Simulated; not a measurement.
# Photoemission of amorphous Ga2O3, part 4 of 7

Aim: make a small model of amorphous Ga2O3 and see how disorder spreads its core levels and valence spectrum.

DFT, LDA, plane-wave PAW, scalar-relativistic; PAW set soft_1.

So far. Step 4 (Dynamics at 1650 K): Beyond half the shortest lattice vector, 3.5 Å, g(r) counts periodic images.

## 5. Dynamics at 300 K

A short run with the thermostat set to 300 K, starting from rest and too brief to equilibrate, lets it settle further; the cutoff and mesh are cut down, since only a plausible structure is wanted.

input.yaml reads:

```yaml
crystal:
  lattice:
    - [7.0631964472, 0.0, 0.0]
    - [0.0, 7.0631964472, 0.0]
    - [0.0, 0.0, 7.0631964472]
  atoms:
    - { symbol: Ga, position: [1.0886785594, 0.8227480698, 0.4741835765] }
    - { symbol: Ga, position: [0.5032454248, 0.2910885448, 0.1808908665] }
    - { symbol: Ga, position: [1.1916899307, 0.6090920266, 0.1602393796] }
    - { symbol: Ga, position: [0.2127169244, 0.9805762653, 0.8445199401] }
    - { symbol: Ga, position: [0.7623783727, 0.5566112227, 0.3522663085] }
    - { symbol: Ga, position: [0.3542380499, 0.4846662497, 0.5256590482] }
    - { symbol: Ga, position: [0.5302439423, 0.8111369525, 0.1047071884] }
    - { symbol: Ga, position: [0.8730343522, 0.6572591639, 0.8179998524] }
    - { symbol: Ga, position: [0.5719676358, 1.0964998124, 0.5125077881] }
    - { symbol: Ga, position: [0.9713804832, 0.3096853323, 0.0855644048] }
    - { symbol: Ga, position: [0.7463236682, 1.0635004393, 0.8705270285] }
    - { symbol: Ga, position: [1.02537999, 0.2337009626, 0.5642396431] }
    - { symbol: O, position: [0.805207508, 1.0724212742, 0.6264735114] }
    - { symbol: O, position: [0.5263593578, 0.3100857444, 0.4236075187] }
    - { symbol: O, position: [0.6879012957, 1.2952419388, -0.001786675] }
    - { symbol: O, position: [0.0523133143, 0.7842995831, 0.702127343] }
    - { symbol: O, position: [0.2566434584, 0.3583020893, 0.1853543808] }
    - { symbol: O, position: [0.3048466257, 0.7039176979, 0.4172891498] }
    - { symbol: O, position: [-0.2426046825, 0.5150512983, 0.6342443833] }
    - { symbol: O, position: [0.476910563, 1.0505696655, 0.7793572327] }
    - { symbol: O, position: [0.1998377545, 0.3749812451, -0.3163687489] }
    - { symbol: O, position: [0.989094576, 0.5226105041, -0.0057127009] }
    - { symbol: O, position: [0.9297756369, 0.728440075, 0.2645974032] }
    - { symbol: O, position: [0.2888058792, 0.8003931099, 0.0350757794] }
    - { symbol: O, position: [0.5375159814, 1.0248710705, 0.2377162139] }
    - { symbol: O, position: [1.0218200021, 0.0775944429, 0.9330042003] }
    - { symbol: O, position: [0.9277992384, 0.3538031485, 0.3466853175] }
    - { symbol: O, position: [0.716300703, 0.8286814042, -0.0613929057] }
    - { symbol: O, position: [1.1735691562, 1.0599427989, 0.4430842408] }
    - { symbol: O, position: [0.5368992151, 0.5969145995, 0.2384464562] }
kpoints:
  mp_grid: { grid: [1, 1, 1] }
scf:
  occupations: { method: fermi_dirac, width: 0.1 }
  n_extra_bands: 21
hamiltonian:
  xc: lda
  pseudopotentials: { kind: paw, paw: { folder: soft_1 }, xc_functional: pbe }
output:
  forces: true
basis:
  ecutwfc: 320
md:
  timestep: 1.5
  n_steps: 264
  ensemble: nvt_langevin
  temperature: 300
  seed: 0
```

Command:

```sh
$ dft run input.yaml --threads 8 --pin off --max-ram 23552MiB --backend cpu --events-out ev --progress --plain --runs-dir out
```

Numbers of over 12 decimals in the logs are rounded to 6 here.

Output:

```text
[...]
Crystal: 30 atoms, lattice volume = 352.374 Å³
Basis set: ecut = 320 eV, 4625 PW (Γ)
Bands: 153, of which v1, the nominal top of the filled ones, is band 132 counted from 1 (131 counted from 0)
Symmetry: 1 space group operations
k-points: 1
[...]
SCF iter   1: F=—  HF=-54483.370685 eV  |F-HF|=—  |Δ(HF+E_count)|=         —  Δρ=1.11e-1  dr2=2.30e1  ethr=3.10e-3  ⟨swp⟩=5.0  Hψ=507  notcnv=0  defer=12
[...]
SCF iter  14: F=-54474.920570 eV  HF=-54474.920570 eV  |F-HF|=6.79e-9  |Δ(HF+E_count)|=   7.94e-9  Δρ=1.84e-6  dr2=1.25e-8  ethr=1.14e-11  ⟨swp⟩=4.0  Hψ=438  notcnv=0
SCF 1 converged in 14 iterations: F = -54474.920570 eV  dr2 = 1.25e-8
[...]
md step     0: t =     0.00 fs  T =     0.0 K  F+E_penalty+E_count = -54474.92056979 eV  E_kin = 0.000000 eV  (14 SCF iters)
[...]
SCF iter   6: F=-54475.054847 eV  HF=-54475.054847 eV  |F-HF|=9.60e-9  |Δ(HF+E_count)|=   7.37e-8  Δρ=2.51e-6  dr2=2.36e-8  ethr=1.14e-11  ⟨swp⟩=3.0  Hψ=563  notcnv=0
SCF 2 converged in 6 iterations: F = -54475.054847 eV  dr2 = 2.36e-8
md step     1: t =     1.50 fs  T =    43.4 K  F+E_penalty+E_count = -54475.05484704 eV  E_kin = 0.168462 eV  (6 SCF iters)
[...]
SCF iter   8: F=-54475.419985 eV  HF=-54475.419985 eV  |F-HF|=4.61e-9  |Δ(HF+E_count)|=   1.02e-9  Δρ=1.58e-6  dr2=8.91e-9  ethr=1.14e-11  ⟨swp⟩=4.0  Hψ=457  notcnv=0
SCF 3 converged in 8 iterations: F = -54475.419985 eV  dr2 = 8.91e-9
md step     2: t =     3.00 fs  T =   140.6 K  F+E_penalty+E_count = -54475.41998490 eV  E_kin = 0.545350 eV  (8 SCF iters)
[... from here on, the SCF cycles and remarks between the steps are left out ...]
md step     3: t =     4.50 fs  T =   264.8 K  F+E_penalty+E_count = -54475.93301017 eV  E_kin = 1.026954 eV  (8 SCF iters)
md step     4: t =     6.00 fs  T =   408.7 K  F+E_penalty+E_count = -54476.51215704 eV  E_kin = 1.584728 eV  (9 SCF iters)
md step     5: t =     7.50 fs  T =   538.6 K  F+E_penalty+E_count = -54477.08216793 eV  E_kin = 2.088497 eV  (6 SCF iters)
md step     6: t =     9.00 fs  T =   667.1 K  F+E_penalty+E_count = -54477.58449779 eV  E_kin = 2.586744 eV  (6 SCF iters)
md step     7: t =    10.50 fs  T =   752.5 K  F+E_penalty+E_count = -54477.98155308 eV  E_kin = 2.917964 eV  (6 SCF iters)
md step     8: t =    12.00 fs  T =   790.7 K  F+E_penalty+E_count = -54478.25366367 eV  E_kin = 3.066179 eV  (6 SCF iters)
md step     9: t =    13.50 fs  T =   817.0 K  F+E_penalty+E_count = -54478.41120324 eV  E_kin = 3.168134 eV  (7 SCF iters)
md step    10: t =    15.00 fs  T =   819.6 K  F+E_penalty+E_count = -54478.46819468 eV  E_kin = 3.178385 eV  (9 SCF iters)
md step    11: t =    16.50 fs  T =   763.6 K  F+E_penalty+E_count = -54478.44924449 eV  E_kin = 2.961002 eV  (6 SCF iters)
md step    12: t =    18.00 fs  T =   740.4 K  F+E_penalty+E_count = -54478.38970923 eV  E_kin = 2.871161 eV  (6 SCF iters)
md step    13: t =    19.50 fs  T =   707.7 K  F+E_penalty+E_count = -54478.32801914 eV  E_kin = 2.744370 eV  (6 SCF iters)
md step    14: t =    21.00 fs  T =   688.2 K  F+E_penalty+E_count = -54478.29476955 eV  E_kin = 2.668777 eV  (7 SCF iters)
md step    15: t =    22.50 fs  T =   740.7 K  F+E_penalty+E_count = -54478.32127636 eV  E_kin = 2.872445 eV  (6 SCF iters)
md step    16: t =    24.00 fs  T =   747.4 K  F+E_penalty+E_count = -54478.42379595 eV  E_kin = 2.898426 eV  (6 SCF iters)
md step    17: t =    25.50 fs  T =   762.7 K  F+E_penalty+E_count = -54478.57871203 eV  E_kin = 2.957518 eV  (6 SCF iters)
md step    18: t =    27.00 fs  T =   763.2 K  F+E_penalty+E_count = -54478.76475007 eV  E_kin = 2.959512 eV  (6 SCF iters)
md step    19: t =    28.50 fs  T =   785.6 K  F+E_penalty+E_count = -54478.95202498 eV  E_kin = 3.046238 eV  (6 SCF iters)
md step    20: t =    30.00 fs  T =   819.8 K  F+E_penalty+E_count = -54479.11683035 eV  E_kin = 3.178955 eV  (9 SCF iters)
md step    21: t =    31.50 fs  T =   826.1 K  F+E_penalty+E_count = -54479.24049330 eV  E_kin = 3.203349 eV  (6 SCF iters)
md step    22: t =    33.00 fs  T =   802.0 K  F+E_penalty+E_count = -54479.30939578 eV  E_kin = 3.110167 eV  (6 SCF iters)
md step    23: t =    34.50 fs  T =   787.1 K  F+E_penalty+E_count = -54479.32081801 eV  E_kin = 3.052157 eV  (7 SCF iters)
md step    24: t =    36.00 fs  T =   744.3 K  F+E_penalty+E_count = -54479.27492416 eV  E_kin = 2.886208 eV  (6 SCF iters)
md step    25: t =    37.50 fs  T =   700.3 K  F+E_penalty+E_count = -54479.18721309 eV  E_kin = 2.715573 eV  (6 SCF iters)
md step    26: t =    39.00 fs  T =   664.8 K  F+E_penalty+E_count = -54479.07641131 eV  E_kin = 2.577810 eV  (6 SCF iters)
md step    27: t =    40.50 fs  T =   602.3 K  F+E_penalty+E_count = -54478.95527428 eV  E_kin = 2.335444 eV  (6 SCF iters)
md step    28: t =    42.00 fs  T =   566.0 K  F+E_penalty+E_count = -54478.85022975 eV  E_kin = 2.194913 eV  (6 SCF iters)
md step    29: t =    43.50 fs  T =   534.7 K  F+E_penalty+E_count = -54478.78966028 eV  E_kin = 2.073639 eV  (7 SCF iters)
md step    30: t =    45.00 fs  T =   509.2 K  F+E_penalty+E_count = -54478.77869617 eV  E_kin = 1.974618 eV  (9 SCF iters)
md step    31: t =    46.50 fs  T =   498.3 K  F+E_penalty+E_count = -54478.81557175 eV  E_kin = 1.932361 eV  (6 SCF iters)
md step    32: t =    48.00 fs  T =   519.0 K  F+E_penalty+E_count = -54478.89322704 eV  E_kin = 2.012409 eV  (6 SCF iters)
md step    33: t =    49.50 fs  T =   546.8 K  F+E_penalty+E_count = -54478.99251284 eV  E_kin = 2.120348 eV  (6 SCF iters)
md step    34: t =    51.00 fs  T =   581.6 K  F+E_penalty+E_count = -54479.09652799 eV  E_kin = 2.255182 eV  (6 SCF iters)
md step    35: t =    52.50 fs  T =   594.6 K  F+E_penalty+E_count = -54479.19190788 eV  E_kin = 2.305891 eV  (7 SCF iters)
md step    36: t =    54.00 fs  T =   604.2 K  F+E_penalty+E_count = -54479.27540699 eV  E_kin = 2.342789 eV  (6 SCF iters)
md step    37: t =    55.50 fs  T =   608.1 K  F+E_penalty+E_count = -54479.33846662 eV  E_kin = 2.358187 eV  (6 SCF iters)
md step    38: t =    57.00 fs  T =   639.7 K  F+E_penalty+E_count = -54479.37380998 eV  E_kin = 2.480546 eV  (7 SCF iters)
md step    39: t =    58.50 fs  T =   641.4 K  F+E_penalty+E_count = -54479.37686100 eV  E_kin = 2.487111 eV  (6 SCF iters)
[...]
md step    68: t =   102.00 fs  T =   490.5 K  F+E_penalty+E_count = -54479.39986462 eV  E_kin = 1.901988 eV  (6 SCF iters)
md step    69: t =   103.50 fs  T =   456.8 K  F+E_penalty+E_count = -54479.31189249 eV  E_kin = 1.771321 eV  (6 SCF iters)
md step    70: t =   105.00 fs  T =   440.4 K  F+E_penalty+E_count = -54479.23226735 eV  E_kin = 1.707899 eV  (9 SCF iters)
md step    71: t =   106.50 fs  T =   434.8 K  F+E_penalty+E_count = -54479.17629167 eV  E_kin = 1.686070 eV  (6 SCF iters)
md step    72: t =   108.00 fs  T =   421.1 K  F+E_penalty+E_count = -54479.15302078 eV  E_kin = 1.632851 eV  (6 SCF iters)
md step    73: t =   109.50 fs  T =   436.4 K  F+E_penalty+E_count = -54479.17389128 eV  E_kin = 1.692179 eV  (6 SCF iters)
md step    74: t =   111.00 fs  T =   441.7 K  F+E_penalty+E_count = -54479.23946811 eV  E_kin = 1.712683 eV  (6 SCF iters)
md step    75: t =   112.50 fs  T =   471.1 K  F+E_penalty+E_count = -54479.33606752 eV  E_kin = 1.826653 eV  (6 SCF iters)
md step    76: t =   114.00 fs  T =   521.4 K  F+E_penalty+E_count = -54479.46001364 eV  E_kin = 2.021844 eV  (6 SCF iters)
md step    77: t =   115.50 fs  T =   559.4 K  F+E_penalty+E_count = -54479.59672366 eV  E_kin = 2.169410 eV  (6 SCF iters)
md step    78: t =   117.00 fs  T =   576.9 K  F+E_penalty+E_count = -54479.72467005 eV  E_kin = 2.237091 eV  (6 SCF iters)
SCF iter   1: F=—  HF=-54479.834731 eV  |F-HF|=—  |Δ(HF+E_count)|=         —  Δρ=2.49e-4  dr2=8.60e-5  ethr=3.32e-7  ⟨swp⟩=3.0  Hψ=377  notcnv=0  defer=13
[...]
SCF iter   6: F=-54479.834709 eV  HF=-54479.834709 eV  |F-HF|=2.73e-9  |Δ(HF+E_count)|=   1.54e-8  Δρ=1.53e-6  dr2=1.07e-8  ethr=1.14e-11  ⟨swp⟩=4.0  Hψ=535  notcnv=0
SCF 80 converged in 6 iterations: F = -54479.834709 eV  dr2 = 1.07e-8
md step    79: t =   118.50 fs  T =   600.1 K  F+E_penalty+E_count = -54479.83470875 eV  E_kin = 2.327173 eV  (6 SCF iters)
[...]
SCF iter   9: F=-54479.916597 eV  HF=-54479.916597 eV  |F-HF|=8.73e-11  |Δ(HF+E_count)|=   5.05e-9  Δρ=1.16e-6  dr2=7.09e-9  ethr=1.14e
```

Elapsed: 2.3 min, on 8 threads of Arm Neoverse V1, shared host; peak memory 0.47 GiB.

Rows from the run:

```csv
time (fs),T (K),potential (meV/atom)
0.0,0,0.0
27.0,763,-128.1
52.5,595,-142.4
79.5,559,-150.1
105.0,440,-143.7
132.0,508,-156.9
159.0,459,-155.2
184.5,478,-164.8
211.5,367,-163.5
237.0,412,-181.4
264.0,357,-176.1
291.0,355,-175.6
316.5,405,-182.1
343.5,302,-178.4
369.0,333,-188.6
396.0,291,-180.7
```

Mean square displacement at the end: Ga 0.13 Å², O 0.22 Å².

Positions (Å) and forces (eV/Å) at 396.0 fs:

```xyz
30
Lattice="7.063 0.000 0.000 0.000 7.063 0.000 0.000 0.000 7.063" Properties=species:S:1:pos:R:3:forces:R:3 pbc="T T T"
Ga    8.172    6.107    3.433    0.268   -0.130   -0.484
Ga    4.089    2.411    1.192   -1.717    0.425    2.590
Ga    8.450    4.723    1.015    0.236   -0.245   -0.420
Ga    1.787    7.148    6.049    0.861   -0.245   -0.534
Ga    5.726    4.208    2.819    0.030   -0.148    0.530
Ga    2.337    3.495    3.181   -0.151   -1.540    0.758
Ga    4.075    5.947    1.041    0.422    1.080   -0.899
Ga    6.270    4.942    5.730   -0.610    1.252   -0.709
Ga    3.713    7.940    3.662    0.997    0.953   -3.952
Ga    6.985    2.360    0.505    0.690    1.280   -0.058
Ga    5.381    7.877    5.931   -0.236   -1.589   -0.457
Ga    7.181    1.722    3.693   -1.201    0.316   -0.075
O     5.707    7.891    4.180   -0.322   -0.177   -0.444
O     3.936    2.677    3.231   -0.509   -0.805   -0.067
O     5.174    9.350   -0.175    0.538    0.328   -0.809
O     0.667    6.004    5.141    0.185   -0.344    0.018
O     2.167    2.913    1.261   -0.849    0.681   -0.061
O     2.576    5.202    2.785   -0.291    1.331   -0.188
O    -1.961    4.741    4.412    0.844   -0.234   -0.353
O     3.452    7.590    5.300   -1.334   -0.438    3.072
O     0.811    3.265   -2.907    1.047    1.511    0.175
O     7.311    4.035   -0.255    0.380   -1.111    1.354
O     7.104    5.354    2.180   -0.263   -0.037   -0.191
O     2.399    6.044    0.272   -0.260   -0.450    0.160
O     4.070    7.620    1.783   -0.135   -0.153    1.003
O     7.460    1.159    6.336   -0.429    0.416    0.541
O     6.333    2.523    2.207    0.479   -0.381   -0.927
O     5.375    6.274   -0.346   -0.235   -0.814    1.048
O     8.655    7.865    3.351    1.128   -0.984   -0.370
O     4.564    4.280    1.395    0.438    0.251   -0.250
```

From the last frames. Pair distribution g(r) against r; read off at these points:

```csv
r (Å),O–O,O–Ga,Ga–Ga
0.03,0,0,0
0.22,0,0,0
0.34,0,0,0
0.53,0,0,0
0.71,0,0,0
0.90,0,0,0
1.02,0,0,0
1.21,0,0,0
1.39,0,0,0
1.58,0,0,0
1.70,0,0.454,0
1.88,0,5.54,0
2.07,0,0.796,0
2.19,0,0.327,0
2.38,0,0.371,0
2.56,1.76,0,0
2.63,3.45,0,0.685
2.75,2.92,0.278,1.15
2.87,2.08,0.0318,3.43
2.94,2.97,0.274,3.02
3.06,2.69,0.421,1.77
3.24,1.36,0.798,1.72
3.37,0.555,0.810,0.555
3.55,0.471,1.08,2.31
3.74,0,1.35,1.13
3.92,0.182,1.84,1.18
4.05,0.491,0.801,0.385
4.23,0.430,1.27,1.45
4.30,1.14,0.996,0.683
4.42,0.287,2.08,0.121
4.60,1.12,1.28,1.19
4.67,1.14,0.929,0.760
4.73,1.05,1.15,0.881
4.91,1.20,0.642,1.63
```

Beyond half the shortest lattice vector, 3.5 Å, g(r) counts periodic images.

This step gave:

```yaml
free_energy: -54480.3408 eV
energy_at_zero_smearing: -54480.3407 eV
fermi_energy: 7.390 eV
gap_by_band_count: 2.034 eV
```

[end of part 4 of 7]

[Logs are printed without paths, hosts, clocks, repeated set-up lines and the standing remarks that a program may print on its own settings, such as how far it seeks lower states.]

[Hosts, paths, dates, database ids (printed as entryN), source tags and the programs' standing remarks are cut or masked in the printed files.]

[Maps of the electrostatic potential energy from the program leave out the sawtooth potential of an applied field or a dipole correction, so their vacuum need not be flat; work functions include it.]
